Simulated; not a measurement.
Simulated STM of Au(210). The cell holds 10 atoms: 10 Au. Cell: a = 4.080 Å, b = 4.997 Å, c = 25.211 Å, α = 90.0°, β = 90.0°, γ = 114.1°. Vacuum lies along c. The calculation used plane-wave DFT, PBE-D3(BJ), built-in PAW; Tersoff-Hamann images (and 4 further levels or steps), with cutoff 420 eV, 16×14×1 k-mesh, Fermi-Dirac occupations, smearing width 0.05 eV, surface Au(210), biases (-0.2, -0.7, -1.5, 0.2, 0.7, 1.5) V, heights (3.5) Å in one of its runs. The work function is 5.03 eV, the filled states, sample bias -0.2 V, setpoint the mean density at 3.5 Å are corrugation 0.50 Å, highest over Au and the filled states, sample bias -0.7 V, setpoint the mean density at 3.5 Å are corrugation 0.47 Å, highest over Au. The filled states, sample bias -1.5 V, setpoint the mean density at 3.5 Å are corrugation 0.44 Å, highest over Au, the empty states, sample bias +0.2 V, setpoint the mean density at 3.5 Å are corrugation 0.49 Å, highest over Au and the empty states, sample bias +0.7 V, setpoint the mean density at 3.5 Å are corrugation 0.44 Å, highest over Au. The empty states, sample bias +1.5 V, setpoint the mean density at 3.5 Å are corrugation 0.47 Å, highest over Au. It took 6 runs, 9.2 min in all on 4 threads of Intel Xeon 6975P-C (Granite Rapids), shared host (the runs of this entry). The bright spots lie over Au in the filled states and over Au in the empty states, with corrugations from 0.44 to 0.50 Å. Between 3 and 5 Å the density falls as exp(−2κz) with κ from 1.08 to 1.24 Å⁻¹, so the current drops by a factor of 8.6 to 12 per ångström. The program's warnings: xc potential rough in thin density. The in-plane cell was held at the value typed in, not relaxed. Spin-orbit coupling is left out, which matters for the bands of elements this heavy.

```
Au
1.0
     4.08000    0.00000    0.00000
    -2.04000    4.56158    0.00000
     0.00000    0.00000   25.21084
Au
10
Cartesian
  0.0000 0.9123 8.5000
  2.0400 2.7369 9.4123
  2.0400 0.0000 10.3246
  0.0026 1.8502 11.2819
  2.0437 3.6868 12.2274
  2.0448 0.9202 13.1491
  0.0048 2.7398 14.0316
  0.0097 0.0842 15.0728
  2.0516 1.8543 16.0399
  0.0110 3.6445 16.6995
```

[Logs are printed without paths, hosts, clocks, repeated set-up lines and the standing remarks that a program may print on its own settings, such as how far it seeks lower states.]

[Hosts, paths, dates, database ids (printed as entryN), source tags and the programs' standing remarks are cut or masked in the printed files.]
